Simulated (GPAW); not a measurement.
# Screening of a field by 1T-MnSe2 monolayer

How does 1T-MnSe2 monolayer screen a perpendicular field?

Program: GPAW 26.7.0. Level of theory: GPAW, PAW setups; layer in a repeated cell with vacuum, relaxation of atoms and in-plane cell, in the first sound run; inputs show where later runs differ. Results are calculated unless marked as measured.

### Step 1. Set-up

The cell holds 3 atoms: 2 Se and 1 Mn. Its edges and angles: a = 3.490 Å, b = 3.490 Å, c = 18.861 Å, α = 90.0°, β = 90.0°, γ = 120.0°. Vacuum lies along c.

### Step 2. Relaxation

Forces are removed first; all later runs use this geometry.

Input file run.py:

```python
import json
import numpy as np
from ase import Atoms
from ase.filters import FrechetCellFilter
from ase.optimize import BFGS
from gpaw import GPAW, PW

slab = Atoms(
    ['Se', 'Mn', 'Se'],
    positions=[
        [1.74500, 1.00748, 8.00000],
        [0.00000, 0.00000, 9.43032],
        [-0.00000, 2.01495, 10.86063]],
    cell=[[3.49, 0.0, 0.0], [-1.745, 3.02243, 0.0], [0.0, 0.0, 18.8606]],
    pbc=[True, True, True],
    magmoms=[0.0, 4.0, 0.0])

slab.calc = GPAW(mode=PW(600), xc='PBE', kpts={'size': (9, 9, 1), 'gamma': True},
                 occupations={'name': 'fermi-dirac', 'width': 0.05}, nbands='160%',
                 convergence={'density': 1e-05}, maxiter=200,
                 symmetry={'tolerance': 1e-3}, txt='slab.txt')
result = {}
# The in-plane cell is free; stress needs a cell that repeats along all three vectors
path = []
opt = BFGS(FrechetCellFilter(slab, mask=[1, 1, 0, 0, 0, 1]), maxstep=0.2)
opt.attach(lambda: path.append((slab.get_potential_energy(), slab.positions.tolist(), slab.get_forces().tolist())))
result['relaxed'] = bool(opt.run(fmax=0.02, steps=45))
result['path'] = path
result['cell'] = slab.cell.tolist()
print('in-plane lattice', slab.cell.cellpar().round(4)[[0, 1, 5]])
energy = slab.get_potential_energy()
fermi = slab.calc.get_fermi_level()
v = slab.calc.get_electrostatic_potential().mean((0, 1)) - fermi
n = slab.calc.get_pseudo_density().mean((0, 1))
L = slab.cell[2, 2]
z = np.arange(len(v)) * L / len(v)
low, high = slab.positions[:, 2].min(), slab.positions[:, 2].max()
below, above = np.interp([low - 5.8, high + 5.8], z, v)
slopes = [np.interp(x, z, np.gradient(v, z)) for x in (low - 5.8, high + 5.8)]
eps = np.array([[slab.calc.get_eigenvalues(k, s) for k in range(len(slab.calc.get_ibz_k_points()))]
                for s in range(slab.calc.get_number_of_spins())]) - fermi
top, bottom = eps[eps < 0].max(), eps[eps > 0].min()
dipole = slab.get_dipole_moment()[2]
print(f'energy {energy:.4f} eV, Fermi level {fermi:.4f} eV, dipole {dipole:.5f} e A')
print(f'potential 5.8 A off the faces, from the Fermi level: lower {below:.4f} eV, upper {above:.4f} eV')
print(f'slope of the potential there: lower {slopes[0]:.5f}, upper {slopes[1]:.5f} eV/A')
print(f'nearest levels on the mesh: {top:.4f} and {bottom:.4f} eV')
print('magnetic moment', round(slab.get_magnetic_moment(), 3))
result.update(energy=energy, fermi=fermi, dipole=dipole, below=below, above=above, slopes=slopes, edges=[top, bottom],
              z=z.tolist(), v=v.tolist(), n=n.tolist(), positions=slab.positions.tolist(),
              forces=slab.get_forces(apply_constraint=False).tolist(), moments=slab.get_magnetic_moments().tolist())
json.dump(result, open('result.json', 'w'))
```

Launch:

```console
$ OMP_NUM_THREADS=1 OPENBLAS_NUM_THREADS=1 python run.py
```

The program printed:

```text
Step          Energy          fmax
BFGS:    0      -18.111611        0.050251
BFGS:    1      -18.111678        0.043747
BFGS:    2      -18.111902        0.029457
BFGS:    3      -18.111923        0.026930
BFGS:    4      -18.112035        0.002798
in-plane lattice [  3.482   3.482 120.   ]
energy -18.1090 eV, Fermi level -1.5155 eV, dipole 0.00044 e A
potential 5.8 A off the faces, from the Fermi level: lower 5.0821 eV, upper 5.0808 eV
slope of the potential there: lower 0.00028, upper 0.00029 eV/A
nearest levels on the mesh: -0.0190 and 0.0981 eV
magnetic moment 2.808
```

Elapsed: 3.2 min, on 1 thread of INTEL XEON PLATINUM 8581C at 2.10GHz (Emerald Rapids), shared host; peak memory 0.41 GiB.

This step gave:

```
dipole along the normal                    : 4.44e-4 e·Å
levels nearest the Fermi level on the mesh : -0.01898, 0.09811 eV from the Fermi level
site moments                               : -0.05503, 2.836, -0.05503 μB
sum of the site moments                    : 2.726 μB
```

The electrostatic potential energy of an electron (without an applied field's), less the Fermi level, planar mean by z:

z (Å), electrostatic potential energy of an electron (without an applied field's), less the Fermi level, planar mean (eV) and a bar from the least value:
```
      0.0        5.1 ##############################
      0.5        5.1 ##############################
      1.0        5.1 ##############################
      1.5        5.1 ##############################
      2.0        5.1 ##############################
      2.5        5.1 ##############################
      3.0        5.1 ##############################
      3.5        5.1 ##############################
      4.0        5.1 ##############################
      4.5        5.1 ##############################
      5.0        5.1 ##############################
      5.5        5.1 ##############################
      6.0        4.9 ##############################
      6.5        4.5 #############################
      7.0        2.5 ###########################
      7.5       -5.5 ################
      8.0      -18.1 
      8.5       -7.6 ##############
      9.0       -6.7 ###############
      9.5      -10.5 ##########
     10.0       -5.5 ################
     10.5      -10.8 ##########
     11.0      -16.6 ##
     11.5       -2.2 #####################
     12.0        3.4 ############################
     12.5        4.7 #############################
     13.0        5.0 ##############################
     13.5        5.1 ##############################
     14.0        5.1 ##############################
     14.5        5.1 ##############################
     15.0        5.1 ##############################
     15.5        5.1 ##############################
     16.0        5.1 ##############################
     16.5        5.1 ##############################
     17.0        5.1 ##############################
     17.5        5.1 ##############################
     18.0        5.1 ##############################
     18.5        5.1 ##############################
```

Pseudo valence density, planar mean against z:

```
z (Å)  pseudo valence density, planar mean (e/Å³)
  4.5                                      8.3e-5
  5.0                                      3.5e-4
  5.5                                     0.00150
  6.0                                     0.00657
  6.5                                      0.0293
  7.0                                       0.120
  7.5                                       0.331
  8.0                                       0.214
  8.5                                       0.426
  9.0                                       0.779
  9.5                                        1.64
 10.0                                       0.539
 10.5                                       0.412
 11.0                                       0.238
 11.5                                       0.272
 12.0                                      0.0836
 12.5                                      0.0194
 13.0                                     0.00433
 13.5                                      9.9e-4
 14.0                                      2.3e-4
 14.5                                      5.6e-5
```

Site moment by atom:

```
atom  site moment (μB)
 Se1             -0.06
 Mn2              2.84
 Se3             -0.06
```

The relaxation lowered the energy of the cell by 7.0e-4 eV (energies extrapolated to zero smearing; the optimiser's log prints free energies). The largest force left on a free atom is 0.0028 eV/Å.

### Step 3. Plane waves, PBE

The work function is the vacuum plateau of the electrostatic potential less the Fermi level; a dipole layer lets the two faces have plateaus of their own.

This step: GPAW, PAW setups; slab in vacuum (GPAW 26.7.0).

run.py: that of step 2 with these lines changed.

```diff
@@ -3,4 +3,2 @@
 from ase import Atoms
-from ase.filters import FrechetCellFilter
-from ase.optimize import BFGS
 from gpaw import GPAW, PW
@@ -10,22 +8,15 @@
     positions=[
-        [1.74500, 1.00748, 8.00000],
-        [0.00000, 0.00000, 9.43032],
-        [-0.00000, 2.01495, 10.86063]],
-    cell=[[3.49, 0.0, 0.0], [-1.745, 3.02243, 0.0], [0.0, 0.0, 18.8606]],
-    pbc=[True, True, True],
+        [1.74100, 1.00517, 8.00000],
+        [-0.00000, -0.00000, 9.43866],
+        [-0.00000, 2.01033, 10.87732]],
+    cell=[[3.48199, 0.0, 0.0], [-1.741, 3.01549, 0.0], [0.0, 0.0, 18.8773]],
+    pbc=[True, True, False],
     magmoms=[0.0, 4.0, 0.0])
 
-slab.calc = GPAW(mode=PW(600), xc='PBE', kpts={'size': (9, 9, 1), 'gamma': True},
+slab.calc = GPAW(mode=PW(400), xc='PBE', kpts={'size': (9, 9, 1), 'gamma': True},
                  occupations={'name': 'fermi-dirac', 'width': 0.05}, nbands='160%',
                  convergence={'density': 1e-05}, maxiter=200,
+                 poissonsolver={'dipolelayer': 'xy'},
                  symmetry={'tolerance': 1e-3}, txt='slab.txt')
 result = {}
-# The in-plane cell is free; stress needs a cell that repeats along all three vectors
-path = []
-opt = BFGS(FrechetCellFilter(slab, mask=[1, 1, 0, 0, 0, 1]), maxstep=0.2)
-opt.attach(lambda: path.append((slab.get_potential_energy(), slab.positions.tolist(), slab.get_forces().tolist())))
-result['relaxed'] = bool(opt.run(fmax=0.02, steps=45))
-result['path'] = path
-result['cell'] = slab.cell.tolist()
-print('in-plane lattice', slab.cell.cellpar().round(4)[[0, 1, 5]])
 energy = slab.get_potential_energy()
```

The program printed:

```text
energy -18.0782 eV, Fermi level -1.5196 eV, dipole 0.00032 e A
potential 5.8 A off the faces, from the Fermi level: lower 5.0845 eV, upper 5.0811 eV
slope of the potential there: lower -0.00002, upper 0.00002 eV/A
nearest levels on the mesh: -0.0190 and 0.0982 eV
magnetic moment 2.808
```

It took 40 s on 1 thread; peak memory 0.24 GiB.

This step gave:

```yaml
dipole_along_the_normal: 3.18e-4 e·Å
levels_nearest_the_fermi_level_on_the_mesh: -0.01900, 0.09823 eV from the Fermi level
upper_work_function: 5.081 eV
lower_work_function: 5.084 eV
site_moments: -0.05499, 2.835, -0.05499 μB
sum_of_the_site_moments: 2.725 μB
```

The electrostatic potential energy of an electron (without an applied field's), less the Fermi level, planar mean by z:

z (Å), electrostatic potential energy of an electron (without an applied field's), less the Fermi level, planar mean (eV) and a bar from the least value:
```
      0.0        5.1 ##############################
      0.5        5.1 ##############################
      1.0        5.1 ##############################
      1.5        5.1 ##############################
      2.0        5.1 ##############################
      2.5        5.1 ##############################
      3.0        5.1 ##############################
      3.5        5.1 ##############################
      4.0        5.1 ##############################
      4.5        5.1 ##############################
      5.0        5.1 ##############################
      5.5        5.1 ##############################
      6.0        5.0 ##############################
      6.5        4.5 #############################
      7.0        2.6 ###########################
      7.5       -5.3 #################
      8.0      -18.1 
      8.5       -7.7 #############
      9.0       -6.6 ###############
      9.5      -10.5 ##########
     10.0       -5.6 ################
     10.5      -10.5 ##########
     11.0      -16.7 ##
     11.5       -2.4 ####################
     12.0        3.3 ############################
     12.5        4.7 #############################
     13.0        5.0 ##############################
     13.5        5.1 ##############################
     14.0        5.1 ##############################
     14.5        5.1 ##############################
     15.0        5.1 ##############################
     15.5        5.1 ##############################
     16.0        5.1 ##############################
     16.5        5.1 ##############################
     17.0        5.1 ##############################
     17.5        5.1 ##############################
     18.0        5.1 ##############################
     18.5        5.1 ##############################
```

The pseudo valence density, planar mean oscillates, so the rows of the table below give means over windows of 1 Å about each position, cut where the curve ends. Its maxima inside the range that stand out by 2 % of the span (Å: e/Å³): 7.6: 0.343, 9.4: 1.75, 11.3: 0.343. Its minima: 8.0: 0.198, 10.9: 0.198.

Pseudo valence density, planar mean against z; means over each step:

z (Å), pseudo valence density, planar mean (e/Å³) and a bar:
```
        4       0.00 
        5       0.00 
        6       0.01 
        7       0.14 #####
        8       0.31 ##########
        9       0.92 ##############################
       10       0.78 #########################
       11       0.30 ##########
       12       0.11 ####
       13       0.01 
       14       0.00 
       15       0.00
```

The potential is flat to 1.7e-5 eV/Å where it is read, so the vacuum is wide enough.

### Step 4. In a field

A uniform field along the normal polarises the slab; the atoms stay fixed, so this is the electronic response alone.

run.py: that of step 3 with these lines changed.

```diff
@@ -4,2 +4,3 @@
 from gpaw import GPAW, PW
+from gpaw.external import ConstantElectricField
 
@@ -19,2 +20,3 @@
                  poissonsolver={'dipolelayer': 'xy'},
+                 external=ConstantElectricField(-0.2, [0, 0, 1]),
                  symmetry={'tolerance': 1e-3}, txt='slab.txt')
```

The program printed:

```text
energy -18.0836 eV, Fermi level -1.5214 eV, dipole -0.06026 e A
potential 5.8 A off the faces, from the Fermi level: lower 4.5661 eV, upper 5.6050 eV
slope of the potential there: lower 0.00001, upper 0.00005 eV/A
nearest levels on the mesh: -0.0183 and 0.0973 eV
magnetic moment 2.808
```

Elapsed: 2.5 min, on 1 thread; peak memory 0.35 GiB.

This step gave:

```
dipole along the normal                                         : -0.06026 e·Å
levels nearest the Fermi level on the mesh                      : -0.01833, 0.09731 eV from the Fermi level
site moments                                                    : -0.05643, 2.835, -0.05362 μB
potential below the slab, the applied field's own ramp left out : 4.566 eV from the Fermi level
potential above the slab, the applied field's own ramp left out : 5.605 eV from the Fermi level
```

Electrostatic potential energy of an electron (without an applied field's), less the Fermi level, planar mean against z:

```
z (Å)  electrostatic potential energy of an electron (without an applied field's), less the Fermi level, planar mean (eV)
  0.0                                                                                                                5.09
  0.5                                                                                                                4.57
  1.0                                                                                                                4.57
  1.5                                                                                                                4.57
  2.0                                                                                                                4.57
  2.5                                                                                                                4.57
  3.0                                                                                                                4.57
  3.5                                                                                                                4.57
  4.0                                                                                                                4.57
  4.5                                                                                                                4.56
  5.0                                                                                                                4.56
  5.5                                                                                                                4.54
  6.0                                                                                                                4.45
  6.5                                                                                                                4.03
  7.0                                                                                                                2.11
  7.5                                                                                                               -5.66
  8.0                                                                                                               -18.4
  8.5                                                                                                               -7.91
  9.0                                                                                                               -6.71
  9.5                                                                                                               -10.5
 10.0                                                                                                               -5.47
 10.5                                                                                                               -10.3
 11.0                                                                                                               -16.4
 11.5                                                                                                               -1.99
 12.0                                                                                                                3.78
 12.5                                                                                                                5.18
 13.0                                                                                                                5.50
 13.5                                                                                                                5.58
 14.0                                                                                                                5.60
 14.5                                                                                                                5.60
 15.0                                                                                                                5.60
 15.5                                                                                                                5.60
 16.0                                                                                                                5.60
 16.5                                                                                                                5.60
 17.0                                                                                                                5.60
 17.5                                                                                                                5.60
 18.0                                                                                                                5.60
 18.5                                                                                                                5.57
```

The dipole is now -0.0603 e Å, against 3.2e-4 in the run without a field.

(Part 1 of 3 ends here.)

[Logs are printed without paths, hosts, clocks, repeated set-up lines and the standing remarks that a program may print on its own settings, such as how far it seeks lower states.]

[Hosts, paths, dates, database ids (printed as entryN), source tags and the programs' standing remarks are cut or masked in the printed files.]
